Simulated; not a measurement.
# GaSb monolayer: modes against uniaxial strain along the armchair direction, normal to a, with the width clamped, part 2 of 3

Wanted: the shifts of the zone-centre modes of GaSb monolayer with strain.

DFT LDA, scalar-relativistic, plane waves, PAW; PAW set soft_1.

So far: The starting structure; Relaxation.

**3. Tight relaxation**

Phonons need small forces and stress, so the relaxation is finished with tight tolerances on 9×9×1 k points.

input.yaml reads:

```yaml
crystal:
  lattice:
    - [4.2689073583, 0.0, 0.0]
    - [-2.1344536791, 3.6969822187, 0.0]
    - [0.0, 0.0, 25.2]
  atoms:
    - { symbol: Ga, position: [0.3333333333, 0.6666666667, 0.4097496447] }
    - { symbol: Sb, position: [0.6666666667, 0.3333333333, 0.383901149] }
  periodic: [true, true, false]
kpoints:
  mp_grid: { grid: [9, 9, 1] }
hamiltonian:
  xc: lda
  pseudopotentials: { kind: paw, paw: { folder: soft_1 }, xc_functional: pbe }
scf:
  occupations: { method: fixed }
output:
  forces: true
  stress: true
  eigenvalues: true
  write_density: true
  write_potential: true
  elf: true
  volumetric_format: npy
relax:
  adjacent_minimum: "off"
  f_tol: 0.001
  max_steps: 60
  cell: { stress_2d_tol: 0.002 }
```

Started as:

```bash
$ dft run input.yaml --threads 4 --pin off --max-ram 16384MiB --backend cpu --events-out ev --progress --plain --runs-dir out
```

Numbers of over 12 decimals in the logs are rounded to 6 here.

Log:

```text
[...]
Crystal: 2 atoms, lattice volume = 397.708 Å³
Basis set: ecut = 420 eV, 7759 PW (Γ)
Bands: 18, of which v1, the nominal top of the filled ones, is band 14 counted from 1 (13 counted from 0)
Symmetry: 6 space group operations
[...]
k-points: 12 of 81 (time reversal used)
[...]
° read free of the cell's end (the report's vacuum.weakly_bound_levels)
--- Relaxed structure (2 steps of the walk, 2 accepted, 1 SCFs on fresh bases) ---
[...]
cell:  # Å, volume = 397.6519 Å³
    - [4.268605, -2.8865453014983354e-11, 0]
    - [-2.134302, 3.696720, 0]
    - [0, 0, 25.2]
  atoms:
    - { symbol: Ga, position: [0.333333, 0.666667, 0.409777] }
    - { symbol: Sb, position: [0.666667, 0.333333, 0.383873] }
[key lines of the parts left out:]
SCF converged after 10 iterations
Free energy (F): -10042.082739 eV
Fermi energy:    -5.160561 eV
P = ½ c Tr σ = -0.0011 N/m
```

It took 11 s on 4 threads of Arm Neoverse V1, shared host; peak memory 0.61 GiB.

Little changed from the start: no atom moved by 0.005 Å and no cell edge by 0.1 %.

Numbers from this step:

| Quantity | Value |
| --- | --- |
| gap on the k-mesh | 1.017 eV |
| area per atom | 7.89 Å² |

ELF in the ac plane at fractional y = 0.333, with atoms of Sb within 0.2 Å of it. It is the smooth field of the valence electrons, not physical close to the nuclei.

Ten even steps from '_' (0.00) to '@' (0.73), each cell a mean:
```
____________________________
____________________________
____________________________
____________________________
____________________________
____________________________
____________________________
____________________________
____________________________
____________________________
____________________________
____________________________
::::::::::::----======----::
**++==++**####**********####
##++====**##**--......::++##
++::..::==##%%##**++++##%%%%
::______..==##%%@@@@@@@@##++
____________..::::----::..__
____________________________
____________________________
____________________________
____________________________
____________________________
____________________________
```
Columns run along a (4.3 Å), rows up along c (25.2 Å). Atoms in or near the plane, at fractional coordinates: Sb at (0.67, 0.38).

Valence density in the ac plane at fractional y = 0.333, with atoms of Sb within 0.2 Å of it. It is the smooth field of the valence electrons, not physical close to the nuclei.

Values in units of 1e0 e/Å³, 24 rows by 14 columns, each cell a mean:
```
0.0 0.0 0.0 0.0 0.0 0.0 0.0 0.0 0.0 0.0 0.0 0.0 0.0 0.0
0.0 0.0 0.0 0.0 0.0 0.0 0.0 0.0 0.0 0.0 0.0 0.0 0.0 0.0
0.0 0.0 0.0 0.0 0.0 0.0 0.0 0.0 0.0 0.0 0.0 0.0 0.0 0.0
0.0 0.0 0.0 0.0 0.0 0.0 0.0 0.0 0.0 0.0 0.0 0.0 0.0 0.0
0.0 0.0 0.0 0.0 0.0 0.0 0.0 0.0 0.0 0.0 0.0 0.0 0.0 0.0
0.0 0.0 0.0 0.0 0.0 0.0 0.0 0.0 0.0 0.0 0.0 0.0 0.0 0.0
0.0 0.0 0.0 0.0 0.0 0.0 0.0 0.0 0.0 0.0 0.0 0.0 0.0 0.0
0.0 0.0 0.0 0.0 0.0 0.0 0.0 0.0 0.0 0.0 0.0 0.0 0.0 0.0
0.0 0.0 0.0 0.0 0.0 0.0 0.0 0.0 0.0 0.0 0.0 0.0 0.0 0.0
0.0 0.0 0.0 0.0 0.0 0.0 0.0 0.0 0.0 0.0 0.0 0.0 0.0 0.0
0.0 0.0 0.0 0.0 0.0 0.0 0.0 0.0 0.0 0.0 0.0 0.0 0.0 0.0
0.0 0.0 0.0 0.0 0.0 0.0 0.0 0.0 0.0 0.0 0.0 0.0 0.0 0.0
0.0 0.0 0.0 0.0 0.0 0.0 0.0 0.0 0.0 0.0 0.0 0.0 0.0 0.0
0.1 0.1 0.1 0.1 0.1 0.1 0.2 0.2 0.3 0.4 0.4 0.2 0.2 0.1
0.2 0.2 0.1 0.2 0.2 0.3 0.5 2.3 6.3 9.9 7.7 3.2 0.8 0.4
0.1 0.1 0.0 0.0 0.1 0.1 0.3 0.7 1.6 2.4 1.9 0.9 0.3 0.2
0.0 0.0 0.0 0.0 0.0 0.0 0.0 0.0 0.0 0.1 0.1 0.0 0.0 0.0
0.0 0.0 0.0 0.0 0.0 0.0 0.0 0.0 0.0 0.0 0.0 0.0 0.0 0.0
0.0 0.0 0.0 0.0 0.0 0.0 0.0 0.0 0.0 0.0 0.0 0.0 0.0 0.0
0.0 0.0 0.0 0.0 0.0 0.0 0.0 0.0 0.0 0.0 0.0 0.0 0.0 0.0
0.0 0.0 0.0 0.0 0.0 0.0 0.0 0.0 0.0 0.0 0.0 0.0 0.0 0.0
0.0 0.0 0.0 0.0 0.0 0.0 0.0 0.0 0.0 0.0 0.0 0.0 0.0 0.0
0.0 0.0 0.0 0.0 0.0 0.0 0.0 0.0 0.0 0.0 0.0 0.0 0.0 0.0
0.0 0.0 0.0 0.0 0.0 0.0 0.0 0.0 0.0 0.0 0.0 0.0 0.0 0.0
```
Columns run along a (4.3 Å), rows up along c (25.2 Å). Atoms in or near the plane, at fractional coordinates: Sb at (0.67, 0.38).

Electrostatic potential energy in the ac plane at fractional y = 0.333, with atoms of Sb within 0.2 Å of it. With pseudopotentials it is smooth inside the atoms' cores, unlike the true potential.

Ten even steps from '_' (-19 eV) to '@' (0 eV), each cell a mean:
```
@@@@@@@@@@@@@@@@@@@@@@@@@@@@
@@@@@@@@@@@@@@@@@@@@@@@@@@@@
@@@@@@@@@@@@@@@@@@@@@@@@@@@@
@@@@@@@@@@@@@@@@@@@@@@@@@@@@
@@@@@@@@@@@@@@@@@@@@@@@@@@@@
@@@@@@@@@@@@@@@@@@@@@@@@@@@@
@@@@@@@@@@@@@@@@@@@@@@@@@@@@
@@@@@@@@@@@@@@@@@@@@@@@@@@@@
@@@@@@@@@@@@@@@@@@@@@@@@@@@@
@@@@@@@@@@@@@@@@@@@@@@@@@@@@
@@@@@@@@@@@@@@@@@@@@@@@@@@@@
@@@@@@@@@@@@@@@@@@@@@@@@@@@@
@@@@@@@@@@@@@@@@@@@@@@@@@@@@
%%%%##%%%%%%##**++==++++##%%
##########++..____________==
%%@@@@@@%%##++--::....::==##
@@@@@@@@@@@@@@@@@@@@@@@@@@@@
@@@@@@@@@@@@@@@@@@@@@@@@@@@@
@@@@@@@@@@@@@@@@@@@@@@@@@@@@
@@@@@@@@@@@@@@@@@@@@@@@@@@@@
@@@@@@@@@@@@@@@@@@@@@@@@@@@@
@@@@@@@@@@@@@@@@@@@@@@@@@@@@
@@@@@@@@@@@@@@@@@@@@@@@@@@@@
@@@@@@@@@@@@@@@@@@@@@@@@@@@@
```
Columns run along a (4.3 Å; values clipped at the 3rd and 97th percentile), rows up along c (25.2 Å). Atoms in or near the plane, at fractional coordinates: Sb at (0.67, 0.38).

The largest force component left is 0.69 meV/Å, within the tolerances set.

**4. Zone-centre response at rest**

Phonons follow from the second derivative of the energy, found here by linear response.

The modes at rest are the reference of the series.

input.yaml, the sections that differ from step 3:

```yaml
crystal:
  lattice:
    - [4.2686047967, 0.0, 0.0]
    - [-2.1343023983, 3.6967201926, 0.0]
    - [0.0, 0.0, 25.2]
  atoms:
    - { symbol: Ga, position: [0.3333333333, 0.6666666667, 0.4097773206] }
    - { symbol: Sb, position: [0.6666666667, 0.3333333333, 0.3838734731] }
  periodic: [true, true, false]
output:
  eigenvalues: true
phonons:
  method: dfpt
# kpoints, hamiltonian, scf: as in step 3
# relax: removed
```

Log:

```text
[...]
Crystal: 2 atoms, lattice volume = 397.652 Å³
Basis set: ecut = 420 eV, 7759 PW (Γ), exchange–correlation on 60×60×360 points (8 copies of the dense FFT grid, shifted against one another)
Bands: 18, of which v1, the nominal top of the filled ones, is band 14 counted from 1 (13 counted from 0)
Symmetry: 6 space group operations
k-points: 25 of 81 (irreducible under 2 space group operations, time reversal used)
[...]
SCF iter  10: F=-10042.082731 eV  HF=-10042.082731 eV  |F-HF|=3.27e-11  |Δ(HF+E_count)|=   1.72e-9  Δρ=1.30e-7  dr2=9.21e-11  ethr=1.00e-12  ⟨swp⟩=20.8  Hψ=4557  notcnv=0
SCF 1 converged in 10 iterations: F = -10042.082731 eV  dr2 = 9.21e-11
[...]
DFPT response loops at Γ: preconditioner auto → none (the input reference at scf.mixing.eps_inf says where Resta's filter doesn't serve); β = 0.50; Broyden in place of MSR1
SCF converged after 10 iterations
Free energy (F): -10042.082731 eV
[...]
Internal energy: -10042.082731 eV  (E = F + TS)
E sigma→0 (E₀):  -10042.082731 eV
Fermi energy:    -5.160582 eV
[...]
--- Band table (eV; the first three rows and the last of 25) ---
  k-point 0: bands = [... 10 lower, -15.4277, -7.7002, -5.1606, -5.1606, -4.1431, -2.1159, -0.8421, -0.8421]
  k-point 1: bands = [... 10 lower, -15.3108, -7.7948, -6.2620, -5.4059, -3.1042, -2.0438 (-2.0437°), -0.9408, -0.3827]
  k-point 2: bands = [... 10 lower, -14.9704, -8.6961, -6.6803, -5.8987, -2.8786, -2.0302, -0.3607, 0.2618]
  k-point 24: bands = [... 10 lower, -14.1682, -10.3822, -7.4100, -5.9499, -3.0567, -0.7549, -0.2175, 0.4367]
  ° read free of the cell's end (the report's vacuum.weakly_bound_levels)
--- Phonons (Γ-DFPT): 4 representative perturbations + reference, on 25 of 81 k-points (Σ response iterations 14) ---
  k mesh reduced under 2 symmetry operations, with k and −k counted as one. Each operation leaves every solved perturbation unchanged. A smaller set is not used because it would not reduce the number of displacements times k-points to solve
  ASR residual: 2.085e-4 → 0.000e0 eV/Å²; symmetrization residual: 5.125e-5 eV/Å²
  ASR residual per site (eV/Å²): 2.08e-4 3.54e-5
  Γ frequencies (cm⁻¹): 0.00 0.00 0.00 127.03 244.66 244.66
  non-analytic LO–TO correction: not included (Born effective charges unavailable; polar crystals: no LO–TO splitting at Γ)
```

The job ended after 26 s (4 threads; peak memory 1 GiB; 95 s of CPU time).

The column dr2 measures how far the density is from self-consistency, as an energy; F and HF (Harris–Foulkes) agree once it is small.

This step gave:

```
sum-rule residual before enforcement                    : 2.08e-4 eV/Å²
point group                                             : 3m
highest optical mode at the zone centre (no LO-TO term) : 244.7 cm⁻¹
lowest optical zone-centre mode                         : 127.0 cm⁻¹
```

Without the LO-TO term. Patterns of degenerate modes are one choice out of their space. The modes at Γ (shares of kinetic energy by element, %):

```csv
mode,frequency (cm⁻¹),symmetry,Ga %,Sb %
1,0.0,acoustic,36,64
2,0.0,acoustic,36,64
3,0.0,acoustic,36,64
4,127.0,A1,64,36
5,244.7,E,64,36
6,244.7,E,64,36
```

Displacements in mode 4 (127.0 cm⁻¹), the largest set to 1:
```
Ga1  0.00  0.00  1.00
Sb2  0.00  0.00 -0.57
```

Displacements in mode 5 (244.7 cm⁻¹), the largest set to 1:
```
Ga1  0.00  1.00  0.00
Sb2  0.00 -0.57  0.00
```

Before it was imposed, the acoustic sum rule was missed by 2.1e-4 eV/Å². Small misses are needed for a sound result but don't prove that mesh and cutoff are converged. The lowest optical mode is real, 127 cm⁻¹.

**5. Relaxation of a member: uniaxial strain of +5 % along the armchair direction, normal to a, with the width clamped**

The cell takes a uniaxial strain of +5 % along the armchair direction, normal to a, with the width clamped. The cell is held, and the atoms relax in it.

input.yaml, the sections that differ from step 4:

```yaml
crystal:
  lattice:
    - [4.2686047967, 0.0, 0.0]
    - [-2.1343023983, 3.8815562022, 0.0]
    - [0.0, 0.0, 25.2]
  atoms:
    - { symbol: Ga, position: [0.3353242183, 0.6706484366, 0.4089582775] }
    - { symbol: Sb, position: [0.6646757817, 0.3293515634, 0.3846925162] }
  periodic: [true, true, false]
scf:
  occupations: { method: gaussian, width: 0.02 }
output:
  forces: true
  stress: true
  eigenvalues: true
relax:
  adjacent_minimum: "off"
  f_tol: 0.001
  max_steps: 60
# kpoints, hamiltonian: as in step 4
# phonons: removed
```

Log:

```text
[...]
--- Relaxed structure (4 steps of the walk, 4 accepted, 0 SCFs on fresh bases) ---
  F+E_penalty+E_count = -10042.03252729 eV   max|allowed force component| = 1.175e-4 eV/Å
  cell:  # Å, volume = 417.5345 Å³
    - [4.2686047967, -2.7492974401582854e-11, 0.0]
    - [-2.134302398325, 3.881556, 0.0]
    - [0.0, 0.0, 25.2]
  atoms:
    - { symbol: Ga, position: [0.335716, 0.671433, 0.408802] }
    - { symbol: Sb, position: [0.664284, 0.328567, 0.384849] }
[key lines of the parts left out:]
SCF converged after 2 iterations
Free energy (F): -10042.032527 eV
Fermi energy:    -4.961749 eV
P = ½ c Tr σ = -1.3057 N/m
```

It took 21 s on 4 threads; peak memory 0.69 GiB; 81 s of CPU time.

No atom moved by 0.005 Å in the relaxation.

Numbers from this step:

| Item | Value |
| --- | --- |
| gap on the k-mesh | 0.4317 eV |
| area per atom | 8.284 Å² |

The largest force component left is 0.14 meV/Å.

**6. Zone-centre modes of the member: uniaxial strain of +5 % along the armchair direction, normal to a, with the width clamped**

The zone-centre modes follow for uniaxial strain of +5 % along the armchair direction, normal to a, with the width clamped.

input.yaml, the sections that differ from step 5:

```yaml
crystal:
  lattice:
    - [4.2686047967, 0.0, 0.0]
    - [-2.1343023983, 3.8815562022, 0.0]
    - [0.0, 0.0, 25.2]
  atoms:
    - { symbol: Ga, position: [0.3357163337, 0.6714326674, 0.4088017545] }
    - { symbol: Sb, position: [0.6642836663, 0.3285673326, 0.3848490392] }
  periodic: [true, true, false]
scf:
  occupations: { method: fixed }
output:
  eigenvalues: true
phonons:
  method: dfpt
# kpoints, hamiltonian: as in step 5
# relax: removed
```

Log:

```text
zone centre: on kpoints.mp_grid the ground state, and the responses unless they are solved on pairs of k-points, stand on 25 of the mesh's 81 k-points, reduced under 2 symmetry operations, with k and −k counted as one. Each operation leaves every solved displacement unchanged or reverses it
[...]
Crystal: 2 atoms, lattice volume = 417.535 Å³
Basis set: ecut = 420 eV, 8159 PW (Γ), exchange–correlation on 60×60×360 points (8 copies of the dense FFT grid, shifted against one another)
Bands: 18, of which v1, the nominal top of the filled ones, is band 14 counted from 1 (13 counted from 0)
Symmetry: 2 space group operations
k-points: 25 of 81 (time reversal used)
[...]
SCF iter  10: F=-10042.032512 eV  HF=-10042.032512 eV  |F-HF|=1.76e-10  |Δ(HF+E_count)|=   1.72e-9  Δρ=1.49e-7  dr2=8.65e-11  ethr=1.00e-12  ⟨swp⟩=20.8  Hψ=4444  notcnv=0
SCF 1 converged in 10 iterations: F = -10042.032512 eV  dr2 = 8.65e-11
[...]
SCF converged after 10 iterations
Free energy (F): -10042.032512 eV
[...]
Internal energy: -10042.032512 eV  (E = F + TS)
E sigma→0 (E₀):  -10042.032512 eV
Fermi energy:    -5.177920 eV
[...]
--- Band table (eV; the first three rows and the last of 25) ---
  k-point 0: bands = [... 10 lower, -15.2671, -7.6205, -5.5695, -5.1906, -4.7462, -2.0180 (-2.0180°), -1.1336, -0.9904]
  k-point 1: bands = [... 10 lower, -15.1657, -7.8665, -6.4836, -5.3946, -3.5870, -1.9761 (-1.9761°), -1.2546, -0.5859]
  k-point 2: bands = [... 10 lower, -14.8724, -8.9491, -6.6222, -5.8132, -2.9738, -2.0702, -0.7509, 0.1014]
  k-point 24: bands = [... 10 lower, -14.0633, -10.4385, -7.4569, -5.8478, -3.1311, -1.5470, -0.6985, 0.3647]
  ° read free of the cell's end (the report's vacuum.weakly_bound_levels)
[...]
ASR residual: 2.573e-4 → 0.000e0 eV/Å²; symmetrization residual: 1.438e-5 eV/Å²
  ASR residual per site (eV/Å²): 2.57e-4 1.37e-4
  Γ frequencies (cm⁻¹): 0.00 0.00 0.00 120.50 221.49 228.16
[...]
```

Run time: 36 s. Hardware: 4 threads; peak memory 1.1 GiB; 2.3 min of CPU time.

This step gave:

```yaml
sum_rule_residual_before_enforcement: 2.57e-4 eV/Å²
point_group: m
highest_optical_mode_at_the_zone_centre_no_lo_to_term: 228.2 cm⁻¹
lowest_optical_zone_centre_mode: 120.5 cm⁻¹
```

Without the LO-TO term. Patterns of degenerate modes are one choice out of their space. The modes at Γ (shares of kinetic energy by element, %):

```csv
mode,frequency (cm⁻¹),symmetry,Ga %,Sb %
1,0.0,acoustic,36,64
2,0.0,acoustic,36,64
3,0.0,acoustic,36,64
4,120.5,A',64,36
5,221.5,A',64,36
6,228.2,A'',64,36
```

The lowest optical mode is real, 120 cm⁻¹, and the highest lies at 228.2 cm⁻¹.

Between step 4 and this run (strain 5 %) the value for the highest optical mode at the zone centre (no LO-TO term) moves from 245 cm⁻¹ to 228 cm⁻¹ (-7 %).

[end of part 2 of 3]

[Logs are printed without paths, hosts, clocks, repeated set-up lines and the standing remarks that a program may print on its own settings, such as how far it seeks lower states.]

[Hosts, paths, dates, database ids (printed as entryN), source tags and the programs' standing remarks are cut or masked in the printed files.]
